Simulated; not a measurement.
**What other settings do to the phonons of HfSi (model cell, started as layered BN type)**

Which inputs matter for the phonons of HfSi (model cell, started as layered BN type), and which break the run?

Method: DFT PBEsol, scalar-relativistic, plane waves, norm-conserving pseudopotentials.

The structure was built from a prototype and need not be the compound's stable phase.

### Step 1. Set-up

Symmetry: P6_3/mmc, No. 194, hexagonal system. The conventional cell has a = 4.546 Å, b = 4.546 Å, c = 5.195 Å, α = 90.00°, β = 90.00°, γ = 120.00°. Nearest to Hf lie 5 Si at 2.60 to 2.62 Å. Nearest to Si lie 5 Hf at 2.60 to 2.62 Å. Farther neighbours are not listed.

### Step 2. Zone-centre response

The cell comes from relaxations at this level that are not shown. The zone centre comes first: it holds the modes that light can see, as far as symmetry allows. No field response is asked, since the mesh shows no gap.

input.yaml

```yaml
crystal:
  lattice:
    - [4.5456645189, 3.0958e-06, 0.0]
    - [-2.2728349405, 3.9366594025, 0.0]
    - [0.0, 0.0, 5.1946872813]
  atoms:
    - { symbol: Hf, position: [0.3333333333, 0.6666666667, 0.25] }
    - { symbol: Hf, position: [0.6666666667, 0.3333333333, 0.75] }
    - { symbol: Si, position: [0.6666666667, 0.3333333333, 0.25] }
    - { symbol: Si, position: [0.3333333333, 0.6666666667, 0.75] }
kpoints:
  mp_grid: { grid: [12, 12, 6] }
hamiltonian:
  xc: pbesol
  pseudopotentials: { kind: nc }
scf:
  occupations: { method: methfessel_paxton, width: 0.15 }
output:
  eigenvalues: true
phonons:
  method: dfpt
```

Launch:

```
dft run input.yaml --threads 4 --pin off --max-ram 7168MiB --backend cpu --events-out ev --progress --plain --runs-dir out
```

Numbers of over 12 decimals in the logs are rounded to 6 here.

The program printed:

```text
Engine: dft, aarch64-unknown-linux-gnu
Pseudopotentials: kind: nc
Pseudopotential: Hf, nc, valence charge 12, recommended cutoff 789.130201 eV (normal), Hf.nc.paw (PseudoDojo's, or run here from an input of PseudoDojo's: the run reads no file of this project's for it)
Pseudopotential: Si, nc, valence charge 4, recommended cutoff 489.804952 eV (normal), Si.nc.paw (PseudoDojo's, or run here from an input of PseudoDojo's: the run reads no file of this project's for it)
Functional definition: PBEsol
  exchange = pbesol_x
  correlation = pbesol_c
Crystal: 4 atoms, lattice volume = 92.958 Å³
Basis set: ecut = 789.130201 eV, 4667 PW (Γ), exchange–correlation on 90×90×96 points (8 copies of the dense FFT grid, shifted against one another)
Bands: 20, of which v1, the nominal top of the filled ones, is band 16 counted from 1 (15 counted from 0)
Symmetry: 24 space group operations
k-points: 242 of 864 (irreducible under 2 space group operations, time reversal used)
Non-local potential: Hf, projectors of the file, l = 0: 2, l = 1: 2, l = 2: 2, l = 3: 2
Non-local potential: Si, projectors of the file, l = 0: 2, l = 1: 2, l = 2: 2
Initial density: superposition of atomic densities (chi_scale 0.1, normalization cell, long waves kept (reshape's long-wave potential 0.00 eV rms))
Initial wavefunctions: pseudopotential atomic-orbital guess
Functional: x = pbesol(κ = 0.804, μ = 0.123457), c = pbesol(β = 0.046)
SCF iter   1: F=—  HF=-3300.015141 eV  |F-HF|=—  |Δ(HF+E_count)|=         —  Δρ=3.87e-2  dr2=2.32e0  ethr=3.10e-3  ⟨swp⟩=6.5  Hψ=26190  notcnv=0
preconditioner: auto → Resta (q_TF=auto, 2.284 Å⁻¹)  ε∞=9.0  [insulator: Δε(μ)=0.103 eV  Ē_g=5.451 eV  σ=0.150 eV  W_gap=0.51  n_scr=20 (ndim 8)  ℏωp=15.4 eV  f_vac=0.000  D(μ)=0.53/eV (n_scr^D=0)  ε∞_Penn≈9.0]
SCF iter   2: F=—  HF=-3299.489946 eV  |F-HF|=—  |Δ(HF+E_count)|=   5.25e-1  S|Δr|=    0.00e0  Δρ=2.18e-2  dr2=7.31e-1  ethr=3.10e-3  ⟨swp⟩=3.4  Hψ=10001  notcnv=0
preconditioner: auto → Kerker (q_TF=auto, 2.284 Å⁻¹)  [metal: Δε(μ)=0.096 eV  Ē_g=5.241 eV  σ=0.150 eV  W_gap=0.50  n_scr=20 (ndim 8)  ℏωp=15.4 eV  f_vac=0.000  D(μ)=0.52/eV (n_scr^D=0)]
SCF iter   3: F=—  HF=-3299.277393 eV  |F-HF|=—  |Δ(HF+E_count)|=   2.13e-1  S|Δr|=    0.00e0  Δρ=4.11e-3  dr2=3.64e-2  ethr=2.28e-3  ⟨swp⟩=3.1  Hψ=8515  notcnv=0
SCF iter   4: F=—  HF=-3299.270223 eV  |F-HF|=—  |Δ(HF+E_count)|=   7.17e-3  S|Δr|=    0.00e0  Δρ=1.20e-3  dr2=2.78e-3  ethr=1.14e-4  ⟨swp⟩=2.7  Hψ=9275  notcnv=0
SCF iter   5: F=—  HF=-3299.270436 eV  |F-HF|=—  |Δ(HF+E_count)|=   2.13e-4  S|Δr|=    0.00e0  Δρ=3.86e-4  dr2=1.55e-4  ethr=8.70e-6  ⟨swp⟩=2.1  Hψ=7191  notcnv=0
SCF iter   6: F=—  HF=-3299.270498 eV  |F-HF|=—  |Δ(HF+E_count)|=   6.21e-5  S|Δr|=    0.00e0  Δρ=6.63e-5  dr2=3.89e-6  ethr=4.85e-7  ⟨swp⟩=2.6  Hψ=8449  notcnv=0
SCF iter   7: F=—  HF=-3299.270502 eV  |F-HF|=—  |Δ(HF+E_count)|=   4.05e-6  S|Δr|=    0.00e0  Δρ=1.24e-5  dr2=1.16e-7  ethr=1.22e-8  ⟨swp⟩=2.9  Hψ=9913  notcnv=0
SCF iter   8: F=—  HF=-3299.270491 eV  |F-HF|=—  |Δ(HF+E_count)|=   1.12e-5  S|Δr|=    0.00e0  Δρ=2.21e-6  dr2=5.07e-9  ethr=3.62e-10  ⟨swp⟩=2.3  Hψ=8074  notcnv=0
SCF iter   9: F=—  HF=-3299.270491 eV  |F-HF|=—  |Δ(HF+E_count)|=   3.08e-9  S|Δr|=    0.00e0  Δρ=5.65e-7  dr2=3.24e-10  ethr=1.58e-11  ⟨swp⟩=2.9  Hψ=9516  notcnv=0
SCF iter  10: F=-3299.270491 eV  HF=-3299.270491 eV  |F-HF|=5.00e-12  |Δ(HF+E_count)|=  3.48e-10  S|Δr|=    0.00e0  Δρ=8.24e-8  dr2=5.23e-12  ethr=1.00e-12  ⟨swp⟩=9.2  Hψ=38416  notcnv=0
SCF 1 converged in 10 iterations: F = -3299.270491 eV  dr2 = 5.23e-12
DFPT response loops at Γ: preconditioner auto → Kerker (q_TF=auto, 2.284 Å⁻¹) (partly filled bands, converged f_vac=0.000); β = 1.00, the filter's whole step (`scf.mixing.beta` (0.50) is not read by the response loops under this deck's `scf.mixing.preconditioner`; to damp them name `kerker` or `kerker_dos`, under which they read `scf.mixing.beta`, and type it under 1.00, their step now; both keys bind the ground state too); Broyden in place of MSR1
SCF converged after 10 iterations
Stability not checked: this state was not tested for a lower state beside it, because cold or Methfessel-Paxton smearing, or corrected tetrahedra, fill the levels in a way that the test cannot read (fill_not_monotonic; see scf.lower_state_search)
Free energy (F): -3299.270491 eV
Harris-Foulkes:  -3299.270491 eV  (|F-HF|=5.00e-12)
Internal energy: -3299.270724 eV  (E = F + TS)
E sigma→0 (E₀):  -3299.270549 eV
Entropy (-TS):   0.000233 eV (0.058 meV/atom)
Fermi energy:    8.670714 eV
--- Per-component energies (eV) ---
  E_band       = -384.315563
  E_kinetic    = 870.264171
  E_local      = -2080.074765  (includes V_loc(G=0)·N_el)
  E_nonlocal   = 177.578221
  E_hartree    = 615.535771
  E_xc         = -853.413134
  E_vxc        = -583.154733  (∫ρ·V_xc dr)
  E_ewald      = -2029.160988
  E_smearing   = 0.000233  (= −TS)
  E_closure    = 0.000000  (closes the sum)
  Σ components = -3299.270491   (vs F -3299.270491, Δ=0.00e0)
--- Band table (eV; the first three rows and the last of 242) ---
  k-point 0: bands = [... 12 lower, 6.9594, 7.2652, 7.2652, 9.0388, 9.0388, 9.9651, 11.5219, 11.6908]
  k-point 1: bands = [... 12 lower, 6.8815, 7.0669, 7.0669, 9.1758, 9.4787, 9.4787, 11.6083, 12.0619]
  k-point 2: bands = [... 12 lower, 6.7377, 6.7930, 6.7930, 7.7194, 10.4385, 10.4385, 11.9405, 12.2716]
  k-point 241: bands = [... 12 lower, 6.8476, 6.8476, 7.6834, 7.6834, 9.7843, 9.7843, 11.4653, 11.4653]
--- Phonons (Γ-DFPT): 4 representative perturbations + reference, on 242 of 864 k-points (Σ response iterations 12) ---
  k mesh reduced under 2 symmetry operations, with k and −k counted as one. Each operation leaves every solved perturbation unchanged. A smaller set is not used because it would not reduce the number of displacements times k-points to solve
  ASR residual: 7.990e-5 → 0.000e0 eV/Å²; symmetrization residual: 5.603e-5 eV/Å²
  ASR residual per site (eV/Å²): 7.99e-5 7.99e-5 4.18e-5 4.18e-5
  Γ frequencies (cm⁻¹): 0.00 0.00 0.00 79.86 93.33 93.33 318.53 318.53 321.14 321.14 349.60 391.53
  non-analytic LO–TO correction: not included (Born effective charges unavailable; polar crystals: no LO–TO splitting at Γ)
```

It took 1.9 min on 4 threads of Arm Neoverse V1, shared host; peak memory 4.2 GiB; 7.5 min of CPU time.

This step gave:

```
volume per atom                                         : 23.24 Å³
gap on the k-mesh                                       : 0 eV
sum-rule residual before enforcement                    : 7.99e-5 eV/Å²
point group                                             : 6/mmm
highest optical mode at the zone centre (no LO-TO term) : 391.5 cm⁻¹
lowest optical zone-centre mode                         : 79.86 cm⁻¹
```

Patterns of degenerate modes are one choice out of their space. The modes at Γ (shares of kinetic energy by element, %):

```
mode  frequency (cm⁻¹)  symmetry  Hf %  Si %
   1               0.0  acoustic    86    14
   2               0.0  acoustic    86    14
   3               0.0  acoustic    86    14
   4              79.9       B1g    90    10
   5              93.3       E2g    92     8
   6              93.3       E2g    92     8
   7             318.5       E2g     8    92
   8             318.5       E2g     8    92
   9             321.1       E1u    14    86
  10             321.1       E1u    14    86
  11             349.6       A2u    14    86
  12             391.5       B1g    10    90
```

Displacements in mode 4 (79.9 cm⁻¹), the largest set to 1:
```
Hf1  0.00  0.00  1.00
Hf2  0.00  0.00 -1.00
Si3  0.00  0.00 -0.86
Si4  0.00  0.00  0.86
```

Displacements in mode 6 (93.3 cm⁻¹), the largest set to 1:
```
Hf1  0.00  1.00  0.00
Hf2  0.00 -1.00  0.00
Si3  0.00  0.74  0.00
Si4  0.00 -0.74  0.00
```

Before it was imposed, the acoustic sum rule was missed by 8.0e-5 eV/Å². Small misses are needed for a sound result but don't prove that mesh and cutoff are converged. The lowest optical mode is real, 79.9 cm⁻¹.

### Step 3. Response at finite wavevector

Stability and thermal properties need the whole zone. Linear response on a 2×2×2 q mesh gives force constants as far as a supercell of that size would.

input.yaml: that of step 2 with these lines changed.

```diff
@@ -21 +21,9 @@
   method: dfpt
+  qmesh: [2, 2, 2]
+  temperatures: { t_max: 1000, t_step: 50 }
+  qpath:
+    path:
+      - [[0.0, 0.0, 0.0], [0.5, 0.0, 0.0], [0.33333333, 0.33333333, 0.0], [0.0, 0.0, 0.0], [0.0, 0.0, 0.5], [0.5, 0.0, 0.5], [0.33333333, 0.33333333, 0.5], [0.0, 0.0, 0.5]]
+      - [[0.5, 0.0, 0.5], [0.5, 0.0, 0.0]]
+      - [[0.33333333, 0.33333333, 0.5], [0.33333333, 0.33333333, 0.0]]
+    npoints: 10
```

The program printed:

```text
Warning: phonons: the dynamical matrix that this run interpolates holds no multipole term above the dipole-dipole one, and a site of this crystal is no centre of inversion, so its interpolated transverse optical and acoustic branches and sound speeds can stay off near Gamma, and the density of states and the thermodynamics with them. What a run solves at a wave vector of phonons.qpoints, Gamma apart, where the deck admits one, is free of this, and under fd what a larger phonons.supercell samples
[...]
Crystal: 4 atoms, lattice volume = 92.958 Å³
Basis set: ecut = 789.130201 eV, 4667 PW (Γ), exchange–correlation on 90×90×96 points (8 copies of the dense FFT grid, shifted against one another)
Bands: 20, of which v1, the nominal top of the filled ones, is band 16 counted from 1 (15 counted from 0)
Symmetry: 24 space group operations
k-points: 76 of 864
[...]
SCF iter   1: F=—  HF=-3300.015229 eV  |F-HF|=—  |Δ(HF+E_count)|=         —  Δρ=3.87e-2  dr2=2.32e0  ethr=3.10e-3  ⟨swp⟩=6.5  Hψ=8195  notcnv=0
[...]
SCF iter  10: F=-3299.270491 eV  HF=-3299.270491 eV  |F-HF|=5.46e-12  |Δ(HF+E_count)|=  3.10e-10  S|Δr|=    0.00e0  Δρ=8.21e-8  dr2=5.15e-12  ethr=1.00e-12  ⟨swp⟩=9.1  Hψ=12297  notcnv=0
SCF 1 converged in 10 iterations: F = -3299.270491 eV  dr2 = 5.15e-12
[...]
iter 1 solved again at ethr=1.41e-7 eV; its pass at ethr=3.10e-3 eV (dr2=4.50e-5 eV) is discarded
SCF iter   1: F=—  HF=-3299.270504 eV  |F-HF|=—  |Δ(HF+E_count)|=         —  Δρ=5.57e-7  dr2=3.26e-10  ethr=1.41e-7  ⟨swp⟩=4.9  Hψ=14784  notcnv=0
eigensolver tolerance schedule: the retry pair's looser diagonalisation over-reported the residual by 138090.57 of it (diagonalisation noise at an unbounded share of the residual, at the tolerance the schedule requests for it); recorded, not acted on — ethr = c·dr2/N_el stays at c = 1.0e-1
[...]
SCF iter   2: F=—  HF=-3299.270491 eV  |F-HF|=—  |Δ(HF+E_count)|=   1.33e-5  S|Δr|=    0.00e0  Δρ=2.37e-7  dr2=5.31e-11  ethr=1.02e-12  ⟨swp⟩=5.4  Hψ=5721  notcnv=0
[...]
SCF iter   4: F=-3299.270491 eV  HF=-3299.270491 eV  |F-HF|=4.55e-13  |Δ(HF+E_count)|=  9.09e-13  S|Δr|=    0.00e0  Δρ=4.11e-8  dr2=2.07e-12  ethr=1.00e-12  ⟨swp⟩=2.0  Hψ=3929  notcnv=0
SCF 2 converged in 4 iterations: F = -3299.270491 eV  dr2 = 2.07e-12
phonons: the bands overlap, so this run is a metal and interpolates without the dipole-dipole term. If the crystal is really an insulator or semiconductor, its LO-TO splitting is missing
NSCF: frozen V_eff on 76 k-points
WARN: eigensolver did not converge in 3 slots of this pass, the one above among them; of largest residual over every band (k=13): 1 band(s) unlocked (lowest unlocked band 19, counted from 0; max residual 1.04e-3 eV among the unlocked bands, 1.04e-3 eV over every band); of lowest unlocked band (k=9): band 19
[...]
DFPT response loops at q = (0, 0, 0) (fractional): preconditioner auto → Kerker (q_TF=auto, 2.284 Å⁻¹) (partly filled bands, converged f_vac=0.000); β = 1.00, the filter's whole step (`scf.mixing.beta` (0.50) is not read by the response loops under this deck's `scf.mixing.preconditioner`; to damp them name `kerker` or `kerker_dos`, under which they read `scf.mixing.beta`, and type it under 1.00, their step now; both keys bind the ground state too); Broyden in place of MSR1
[...]
SCF converged after 10 iterations
[...]
Free energy (F): -3299.270491 eV
[...]
Internal energy: -3299.270724 eV  (E = F + TS)
E sigma→0 (E₀):  -3299.270549 eV
Entropy (-TS):   0.000233 eV (0.058 meV/atom)
Fermi energy:    8.670714 eV
[...]
--- Band table (eV; the first three rows and the last of 76) ---
  k-point 0: bands = [... 12 lower, 6.9594, 7.2652, 7.2652, 9.0388, 9.0388, 9.9651, 11.5219, 11.6908]
  k-point 1: bands = [... 12 lower, 6.8815, 7.0669, 7.0669, 9.1758, 9.4787, 9.4787, 11.6083, 12.0619]
  k-point 2: bands = [... 12 lower, 6.7377, 6.7930, 6.7930, 7.7194, 10.4385, 10.4385, 11.9405, 12.2716]
  k-point 75: bands = [... 12 lower, 6.6970, 6.6970, 7.8096, 7.8096, 9.5200, 9.5200, 11.9014, 11.9014]
--- Phonons (Γ-DFPT): 4 representative perturbations + reference (Σ response iterations 10) ---
  ASR residual: 1.094e-4 → 0.000e0 eV/Å²; symmetrization residual: 2.964e-6 eV/Å²
  ASR residual per site (eV/Å²): 1.09e-4 1.09e-4 4.40e-5 4.40e-5
[...]
--- Phonons (arbitrary-q DFPT): 4 irreducible q on the 2×2×2 mesh ---
  q = [0.0000, 0.0000, 0.0000] (star 1, of the zone-centre solve; hermiticity 4.71e-7, symmetrization 5.28e-8): 0.00 0.00 0.00 79.86 93.33 93.33 318.53 318.53 321.14 321.14 349.60 391.53
  q = [0.0000, 0.0000, -0.5000] (star 1, 4 solved perturbations in 744 linear systems a pass and spin channel, the states on 296 of 864 k-point pairs; hermiticity 1.24e-7, symmetrization 1.03e-7, the responses' own estimated error 1.4e-4 eV/Å²): 57.75 57.75 57.75 57.75 146.90 146.90 317.46 317.46 317.46 317.46 361.51 361.51
[...]
sum rule: each row above includes the acoustic sum rule's correction from the zone centre's row sums; it moved no ω² by more than (0.65 cm⁻¹)²
  mesh force constants: q→R imaginary residual 1.22e-17; ASR residual 1.094e-4 → 0.000e0 eV/Å²; symmetrization residual 1.421e-14 eV/Å²
  interpolated dispersion: 93 rows × 12 modes
  density of states and harmonic sums: on the 16×16×12 q-mesh, interpolated from the force constants of a 2×2×2 supercell (no non-analytic term)
  largest difference from the sums on the solved wave vectors: F 6.73e-2 eV, S 9.95e-5 and C_V 3.22e-5 eV/K
  zero-point energy: 0.158738 eV/cell   skipped modes (ω ≤ 0): 3   left out of the sums: 8.14e-5 of the cell's modes: C_V's classical limit lies that fraction below 3 k_B per atom; for a crystal, a wire or a layer, F and S can be off by more, and a phonons.interpolated_qmesh denser along its periods is the remedy for the sampling
```

Run time: 7.3 min. Hardware: 4 threads; peak memory 3 GiB; 29 min of CPU time.

Numbers from this step:

```
sum-rule residual before enforcement                       : 1.09e-4 eV/Å²
lowest frequency on the path                               : 0 cm⁻¹
highest frequency on the path or at a solved wavevector    : 391.5 cm⁻¹
mean frequency                                             : 213.4 cm⁻¹
Debye temperature (second moment)                          : 461 K
logarithmic mean frequency                                 : 164.7 cm⁻¹
lowest mode on the q mesh (acoustic modes at Γ apart)      : 13.2 cm⁻¹
zero-point energy per atom                                 : 39.68 meV
heat capacity at 300 K                                     : 22.33 J/(mol atoms K)
vibrational entropy at 300 K                               : 32.20 J/(mol atoms K)
edges of the widest gap between branches, on path and mesh : 156.7, 306 cm⁻¹
```

Frequencies (cm⁻¹) solved at each irreducible wavevector; negative means imaginary. Frequencies by wavevector, by row:

| q in reciprocal lattice units | star | mode 1 | mode 2 | mode 3 | mode 4 | mode 10 | mode 11 | mode 12 |
| --- | --- | --- | --- | --- | --- | --- | --- | --- |
| 0 0 0 | 1 | 0 | 0 | 0 | 79.9 | 321.1 | 349.6 | 391.5 |
| 0 0 -0.5 | 1 | 57.8 | 57.8 | 57.8 | 57.8 | 317.5 | 361.5 | 361.5 |
| 0 -0.5 0 | 3 | 13.2 | 52 | 70.4 | 90.1 | 323.5 | 377.2 | 377.7 |
| 0 -0.5 -0.5 | 3 | 59.8 | 59.8 | 116.8 | 116.8 | 323.4 | 364.7 | 364.7 |

Symmetry leaves 4 wavevectors to solve. The lowest mode among them, the acoustic zeros apart, lies at q = (0, -0.5, 0) and is real, 13.2 cm⁻¹.

(Part 1 of 2 ends here.)

[Logs are printed without paths, hosts, clocks, repeated set-up lines and the standing remarks that a program may print on its own settings, such as how far it seeks lower states.]

[Hosts, paths, dates, database ids (printed as entryN), source tags and the programs' standing remarks are cut or masked in the printed files.]
